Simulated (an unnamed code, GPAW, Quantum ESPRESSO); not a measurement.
# A ZnO sheet with a substitutional Co in every 8 sites: bands and core levels

Wanted: the XPS lines and the band structure of a ZnO sheet with a substitutional Co in every 8 sites.

Calculated with the unnamed code, Quantum ESPRESSO 7.5 and GPAW 26.7.0; DFT, PBE, plane-wave PAW, default files, scalar-relativistic, in the first sound run; inputs show where later runs differ.

### 1. Starting point

The cell holds 2 atoms: 1 Zn and 1 O. Cell: a = 3.290 Å, b = 3.290 Å, c = 16.000 Å, α = 90.0°, β = 90.0°, γ = 120.0°. It derives from ZnO. Vacuum lies along c.

### 2. The plain sheet

The plain sheet, as typed and not relaxed, is the reference.

input.yaml reads:

```yaml
crystal:
  lattice:
    - [3.29, 0.0, 0.0]
    - [-1.645, 2.8492235785, 0.0]
    - [0.0, 0.0, 16.0]
  atoms:
    - { symbol: Zn, position: [0.3333333333, 0.6666666667, 0.5] }
    - { symbol: O, position: [0.6666666667, 0.3333333333, 0.5] }
kpoints:
  mp_grid: { grid: [24, 24, 1] }
  band_path:
    path:
      - [0.3333333333333, 0.3333333333333, 0.0]
      - [0.0, 0.0, 0.0]
      - [0.5, 0.0, 0.0]
      - [0.3333333333333, 0.3333333333333, 0.0]
    npoints: 20
scf:
  occupations: { method: fermi_dirac, width: 0.03 }
  n_extra_bands: 8
hamiltonian:
  xc: pbe
  pseudopotentials: { kind: paw }
output:
  forces: true
  write_potential: true
  volumetric_format: []
  efg: { contact_densities: true }
  dos:
    projected: true
    de: 0.05
    e_range: [-30, 12]
    method: { smearing: { sigma: 0.1, scheme: gaussian } }
  fatbands: true
```

Launch:

```bash
dft run input.yaml --threads 8 --pin off --max-ram 22528MiB --backend cpu --events-out ev --progress --plain --runs-dir out
```

Numbers of over 12 decimals in the logs are rounded to 6 here.

The program printed:

```text
scf.n_extra_bands = 8 over 9 filled bands (N_el = 18.0): the run solves 17 bands
Engine: dft, x86_64-unknown-linux-gnu
Pseudopotentials: kind: paw
Pseudopotential: Zn, paw, valence charge 12, recommended cutoff 420 eV (normal), Zn.paw
Pseudopotential: O, paw, valence charge 6, recommended cutoff 420 eV (normal), O.paw
Functional definition: PBE
  parameter kappa = 0.804
  parameter beta = 0.066725
  exchange = pbe_x(kappa = kappa, mu = beta*pi^2/3)
  correlation = pbe_c(beta = beta)
Crystal: 2 atoms, lattice volume = 149.983 Å³
Basis set: ecut = 420 eV, 2993 PW (Γ), exchange–correlation on 48×48×216 points (8 copies of the dense FFT grid, shifted against one another)
Bands: 17, of which v1, the nominal top of the filled ones, is band 9 counted from 1 (8 counted from 0)
Symmetry: 12 space group operations
Space group: P-6m2 (ITA 187), of the structure as read, at distance tolerance 5.3e-5 Å
k-points: 61 of 576 (time reversal used)
Non-local potential: Zn, projectors of the file, l = 0: 2, l = 1: 2, l = 2: 3, l = 3: 1
Non-local potential: O, projectors of the file, l = 0: 2, l = 1: 2, l = 2: 1
PAW form: soft (Blöchl's): semilocal exchange-correlation on the pseudo side does not see the compensation charge
PAW one-centre angular grid: Zn, 590 points (default); XC on 64 Gauss nodes
PAW one-centre angular grid: O, 110 points (default); XC on 64 Gauss nodes
Initial density: superposition of atomic densities (neutral atoms: chi_scale 0, normalization atom), corrected by the library's trained network
Initial wavefunctions: pseudopotential atomic-orbital guess
Functional: x = pbe(κ = 0.804, μ = 0.219515), c = pbe(β = 0.066725)
SCF iter   1: F=—  HF=-3886.400937 eV  |F-HF|=—  |Δ(HF+E_count)|=         —  Δρ=2.05e-3  dr2=3.05e-3  ethr=1.77e-3  ⟨swp⟩=6.3  Hψ=5764  notcnv=0  defer=3
preconditioner: auto → none  [insulator: Δε(μ)=1.660 eV  Ē_g=13.425 eV  σ=0.030 eV  W_gap=1.00  n_scr=8 (ndim 8)  ℏωp=12.9 eV  f_vac=0.768  D(μ)=0.00/eV (n_scr^D=0)  ε∞_Penn≈1.9]
SCF iter   2: F=—  HF=-3886.402189 eV  |F-HF|=—  |Δ(HF+E_count)|=   1.25e-3  Δρ=7.17e-4  dr2=4.96e-4  ethr=1.70e-5  ⟨swp⟩=2.0  Hψ=2409  notcnv=0  defer=132
SCF iter   3: F=—  HF=-3886.402309 eV  |F-HF|=—  |Δ(HF+E_count)|=   1.20e-4  Δρ=4.84e-4  dr2=2.04e-4  ethr=2.75e-6  ⟨swp⟩=2.0  Hψ=1750  notcnv=0  defer=132
SCF iter   4: F=—  HF=-3886.402562 eV  |F-HF|=—  |Δ(HF+E_count)|=   2.54e-4  Δρ=2.90e-4  dr2=6.87e-5  ethr=1.13e-6  ⟨swp⟩=2.4  Hψ=1618  notcnv=0  defer=132
SCF iter   5: F=—  HF=-3886.402654 eV  |F-HF|=—  |Δ(HF+E_count)|=   9.21e-5  Δρ=6.99e-5  dr2=4.90e-6  ethr=3.82e-7  ⟨swp⟩=3.0  Hψ=1773  notcnv=0  defer=132
iter 6 met the thresholds in force, and the SCF goes on: an eigenvalue changes by 39.32 meV, over its tolerance of 10.00 meV (output.eigenvalues, Limitations)
SCF iter   6: F=-3886.402668 eV  HF=-3886.402667 eV  |F-HF|=7.83e-7  |Δ(HF+E_count)|=   1.32e-5  Δρ=8.61e-6  dr2=7.86e-8  ethr=5.56e-10  ⟨swp⟩=12.7  Hψ=8278  notcnv=0
SCF iter   7: F=-3886.402668 eV  HF=-3886.402668 eV  |F-HF|=5.23e-9  |Δ(HF+E_count)|=   8.11e-7  Δρ=2.22e-6  dr2=5.03e-9  ethr=4.37e-10  ⟨swp⟩=9.5  Hψ=6847  notcnv=0
SCF 1 converged in 7 iterations: F = -3886.402668 eV  dr2 = 5.03e-9
  greatest PAW one-centre occupation: 0.988 electrons in one spin orbital (limit 2), on the Zn atom at site 0 (counted from 0), in its partial waves of l = 2
NSCF: frozen V_eff on 61 k-points
WARN: The output density's exchange-correlation potential varies sharply where the density is thin. Do not read a vacuum level from v_tot or v_xc, or from such a field of the output density. On a cell that repeats whose density bears no net charge and no dipole along the vacuum's axis use v_es (v_loc + v_h of the components); under efield.dipole_correction with no amplitude use v_es + v_field, which holds any externa [...]
SCF converged after 7 iterations
an eigenvalue changed by more than its tolerance at an iteration that met the thresholds in force, so the SCF went on 1 time: the last check found none over its tolerance
Free energy (F): -3886.402668 eV
Harris-Foulkes:  -3886.402668 eV  (|F-HF|=5.23e-9)
Internal energy: -3886.402668 eV  (E = F + TS)
E sigma→0 (E₀):  -3886.402668 eV
Fermi energy:    -2.419308 eV
--- Per-component energies (eV) ---
  E_band       = -156.095071
  E_kinetic    = 303.908721
  E_local      = -8819.365748  (includes V_loc(G=0)·N_el)
  E_nonlocal   = 665.907049
  E_hartree    = 4136.999640
  E_xc         = -209.182907
  E_vxc        = -143.706065  (∫ρ·V_xc dr)
  E_paw        = -1988.545153  (= ΣΔE_a)
  E_vpaw       = -436.841717  (= ΣTr[D̂ρ^β])
  E_aug_tail   = 0.002105  (compensation charges beyond the density's cutoff)
  E_ewald      = 2023.873626
  E_smearing   = -0.000000  (= −TS)
  E_closure    = 0.000000  (closes the sum)
  Σ components = -3886.402668   (vs F -3886.402668, Δ=0.00e0)
--- Forces (eV/Å), atoms counted from 1 ---
  atom   1  Zn     0.00000000     0.00000000     0.00000000
  atom   2  O      0.00000000    -0.00000000     0.00000000
  max |Σ_I F_I| component: 5.18e-16 eV/Å
--- PAW observables at the nuclei: V_zz in 10²¹ V/m², potentials from the cell's mean, atoms counted from 1 ---
  atom   1  Zn V_zz =   +17.282983   η = 0.0000   by run symmetry: allowed
            electrostatic potential = -3932.529226 V   contact ρ = 166598.142219 e/Å³
  atom   2  O  V_zz =    -7.379403   η = 0.0000   by run symmetry: allowed
            electrostatic potential = -611.897232 V   contact ρ = 2156.424269 e/Å³
--- Band table (eV; the first three rows and the last of 61) ---
  k-point 0: bands = [... 5 lower, -8.0146, -5.7370, -3.2678, -3.2678, -1.6140, 1.2332, 1.8377, 2.9672, ... 4 higher]
  k-point 1: bands = [... 5 lower, -8.0153, -5.7078, -3.3830, -3.2976, -1.4996, 1.2544, 1.8724, 3.0030, ... 4 higher]
  k-point 2: bands = [... 5 lower, -8.0172, -5.6234, -3.6664, -3.3850, -1.2180, 1.3171, 1.9760, 3.1097, ... 4 higher]
  k-point 60: bands = [... 5 lower, -7.3793, -6.9406, -6.8946, -3.9711, 3.5521, 3.9664, 5.6630, 6.3456, ... 4 higher]
```

The job ended after 3.3 s (8 threads of AMD EPYC 7R43, shared host; peak memory 0.72 GiB).

Numbers from this step:

```yaml
free_energy: -3886.4027 eV
fermi_energy: -2.419 eV
symmetry_operations: 12
gap_on_the_k_mesh: 1.654 eV
zero_of_energy: valence-band maximum
share_of_occupied_states_in_no_projected_shell: 0.0095 of the occupied states in the window
gap_on_the_path: 1.654 eV
least_direct_gap_on_the_path: 1.654 eV
valence_top_on_path: 0 eV
ionisation_potential_upper_face: 5.231 eV
upper_vacuum_level_less_the_lowest_empty_level_kohn_sham_affinity: 3.577 eV
ionisation_potential_lower_face: 5.231 eV
```

Electronic bands along the path, in eV, zero at the valence-band maximum; v1 is the highest filled band, c1 the lowest empty one:

```
  point     v4     v3     v2     v1    c1    c2    c3
      K  -4.11  -3.67  -3.63  -0.70  6.82  7.23  8.93
halfway  -4.69  -2.27  -1.47  -1.34  4.22  5.39  6.72
      Γ  -4.75  -2.47   0.00   0.00  1.65  4.50  5.11
halfway  -4.71  -2.01  -1.67  -0.88  3.70  5.19  6.32
      M  -4.57  -3.73  -1.83  -0.88  6.03  6.24  7.72
halfway  -4.48  -3.76  -2.54  -0.80  6.47  6.65  8.06
      K  -4.11  -3.67  -3.63  -0.70  6.82  7.23  8.93
```

Of the projections kept (Zn1, O2, not projected), the largest for each band there; the rest of the weight can lie on other orbitals:

```
point        v4        v3        v2       v1                  c1                  c2                  c3
    K  Zn1 0.96   O2 0.84  Zn1 0.58  O2 0.88  not projected 1.00            Zn1 0.68  not projected 0.97
    Γ  Zn1 1.00   O2 0.93   O2 0.71  O2 0.71            Zn1 0.76  not projected 0.96  not projected 0.99
    M  Zn1 0.94  Zn1 0.70   O2 0.76  O2 0.88            Zn1 0.52  not projected 0.99  not projected 0.78
    K  Zn1 0.96   O2 0.84  Zn1 0.58  O2 0.88  not projected 1.00            Zn1 0.68  not projected 0.97
```

The DOS has structure finer than the step of the table below, so its rows give means over 1 eV, whole bins alone (the curve runs from -19.1 to 9.97 eV). Peaks (eV: height): total -16.9: 5.34, -6.0: 5.41, -5.2: 9.01, -4.7: 12.7; Zn 3d -6.0: 3.40, -5.2: 7.75, -4.7: 12.4; O 2p -6.0: 1.77, -5.2: 1.25, -0.8: 2.89; Zn 4s 5.2: 0.426, 5.7: 0.525, 6.1: 0.663, 6.5: 0.354; Zn 4p* 6.3: 2.21, 8.0: 2.17, 8.7: 2.34, 9.4: 3.70.

* holds the states left over by the projection beside any projected weight of its own. The DOS by E, zero at the valence-band maximum; means over each step; values in states/eV/cell:

```
E (eV)   total    Zn 3d    O 2p    Zn 4s   Zn 4p*     O 2s
   -18  0.0161   3.6e-4       0  0.00305        0   0.0127
   -17    1.98   0.0582  5.1e-4    0.150        0     1.77
   -16       0        0       0        0        0        0
   -15       0        0       0        0        0        0
   -14       0        0       0        0        0        0
   -13       0        0       0        0        0        0
   -12       0        0       0        0        0        0
   -11       0        0       0        0        0        0
   -10       0        0       0        0        0        0
    -9       0        0       0        0        0        0
    -8       0        0       0        0        0        0
    -7  1.3e-5        0  4.1e-6        0        0        0
    -6    2.76     1.76   0.884   0.0998  0.00655  0.00610
    -5    6.86     6.29   0.491   0.0498  0.00834   0.0154
    -4   0.974    0.614   0.243   0.0973  0.00714   0.0116
    -3    1.08    0.416   0.513    0.115   0.0211   0.0201
    -2    1.81    0.377    1.29   0.0556   0.0660   0.0175
    -1    2.23    0.358    1.78   0.0266   0.0562  0.00987
     0   0.291   0.0782   0.203  0.00381  0.00521  0.00140
     1  2.7e-4        0       0   2.0e-4   8.8e-6   5.5e-5
     2   0.129  0.00276  0.0127   0.0862  0.00598   0.0214
     3   0.259  0.00495  0.0413    0.160   0.0221   0.0304
     4   0.360  0.00469  0.0564    0.203   0.0696   0.0266
     5    1.23  0.00543  0.0895    0.244    0.874   0.0203
     6    2.20  0.00742   0.112    0.330     1.73   0.0160
     7    1.74  0.00358  0.0683    0.183     1.48  0.00546
     8    1.87  0.00283  0.0403   0.0709     1.75  0.00341
     9    2.73  0.00320  0.0413   0.0440     2.64  0.00167
```

Maxima picked by a test of local sharpness, so broad peaks and shoulders can be missing; peaks within 0.45 eV of a curve's cut are left out. Valence peaks, by row:

```
photon energy (eV)  binding energy (eV)  height (% of the maximum within 13 eV)  main shell  its share (%)
              21.2                5.951                                   78.11        O 2p          76.86
              21.2                5.201                                   74.12        O 2p          50.14
              21.2                4.801                                   67.12       Zn 3d          89.87
              21.2                3.651                                   28.63        O 2p          81.95
              21.2                1.801                                   61.49        O 2p          95.56
              21.2               0.9015                                     100        O 2p          97.18
                60                   17                                   13.43        O 2s          90.27
                60                6.001                                   41.96       Zn 3d          70.28
                60                5.151                                   67.39       Zn 3d          89.01
                60                4.751                                     100       Zn 3d          98.67
                60                3.651                                   13.22       Zn 3d          62.19
                60                1.801                                   16.47        O 2p          73.95
                60               0.9015                                   24.58        O 2p          81.96
               400                   17                                   12.35        O 2s          89.07
               400                6.001                                   31.22       Zn 3d          95.47
               400                5.151                                    61.4       Zn 3d          98.74
               400                4.751                                     100       Zn 3d          99.73
               400                3.651                                   8.985       Zn 3d          92.46
               400                1.851                                   5.626       Zn 3d          76.26
               400               0.9015                                   6.572       Zn 3d          67.52
              1487                   17                                   28.59        O 2s          93.33
              1487                6.001                                   31.32       Zn 3d          94.76
              1487                5.151                                   60.99       Zn 3d             99
              1487                4.751                                     100       Zn 3d          99.31
              1487                3.651                                   9.557       Zn 3d          86.57
              1487                1.851                                    5.53       Zn 3d          77.26
              1487               0.9015                                   6.166       Zn 3d          71.67
              9252                   17                                   164.6        O 2s          90.45
              9252                5.951                                   41.57       Zn 3d           64.2
              9252                5.151                                   56.17       Zn 3d          98.07
              9252                4.751                                     100       Zn 3d          90.62
              9252                3.651                                   25.81       Zn 4s          66.79
              9252                1.951                                   9.522       Zn 3d          40.17
              9252               0.9515                                   8.167       Zn 3d          49.34
```

From the valence-band maximum. Table of planar mean, electrostatic potential by z:

```
z (Å)  planar mean, electrostatic potential (eV)
  0.0                                       5.23
  0.5                                       5.23
  1.0                                       5.23
  1.5                                       5.23
  2.0                                       5.23
  2.5                                       5.23
  3.0                                       5.23
  3.5                                       5.23
  4.0                                       5.23
  4.5                                       5.23
  5.0                                       5.23
  5.5                                       5.21
  6.0                                       5.13
  6.5                                       4.81
  7.0                                       3.30
  7.5                                      -5.15
  8.0                                      -13.0
  8.5                                      -5.15
  9.0                                       3.30
  9.5                                       4.81
 10.0                                       5.13
 10.5                                       5.21
 11.0                                       5.23
 11.5                                       5.23
 12.0                                       5.23
 12.5                                       5.23
 13.0                                       5.23
 13.5                                       5.23
 14.0                                       5.23
 14.5                                       5.23
 15.0                                       5.23
 15.5                                       5.23
```

The spectra weight each projected shell by its atomic cross section (Dirac–Hartree–Slater) and angular factor, for unpolarised light with the analyser at 45° from the beam. Broadening, on top of any smearing of the DOS itself: a Gaussian of 0.2 eV and a Lorentzian of 0.05 eV plus 0 times the binding energy (full widths), Fermi edge at 77 K. Each atom is damped by exp[−depth/(λ cos θ)], θ = 60° from the normal, λ from the universal curve. Curves are cut 10 eV under the photon energy, above any shell that the free atom's threshold puts out of reach, or at the lower edge of the window: 11.2 eV at 21.2 eV, 19.2 eV at 60 eV, 19.2 eV at 400 eV, 19.2 eV at 1486.7 eV and 19.2 eV at 9251.7 eV. Dipole terms alone, which is rough above 3 keV; no background, satellites or final-state effects.

Share of each shell in the spectrum's area (%), by photon energy:

```
shell  21.2 eV  60 eV  400 eV  1486.7 eV  9251.7 eV
Zn 4s      0.0    0.1     0.3        1.6       19.1
Zn 3d     22.7   66.7    90.6       84.0       42.9
 O 2s      0.0    4.2     5.1       11.5       35.9
 O 2p     77.2   29.0     4.0        2.8        1.5
```

Cross sections used, in Mb an electron:

```
shell  21.2 eV  60 eV  400 eV  1486.7 eV  9251.7 eV
Zn 4s    0.018  0.040  0.0038     4.0e-4     7.9e-6
Zn 3d     0.39   0.93   0.066     0.0011     8.4e-7
 O 2s        -   0.41   0.023     9.4e-4     4.8e-6
 O 2p      2.7   0.89  0.0053     6.3e-5     5.3e-8
```

(Part 1 of 9 ends here.)

[Logs are printed without paths, hosts, clocks, repeated set-up lines and the standing remarks that a program may print on its own settings, such as how far it seeks lower states.]

[Hosts, paths, dates, database ids (printed as entryN), source tags and the programs' standing remarks are cut or masked in the printed files.]

[Maps of the electrostatic potential energy from the unnamed code leave out the sawtooth potential of an applied field or a dipole correction, so their vacuum need not be flat; work functions include it.]
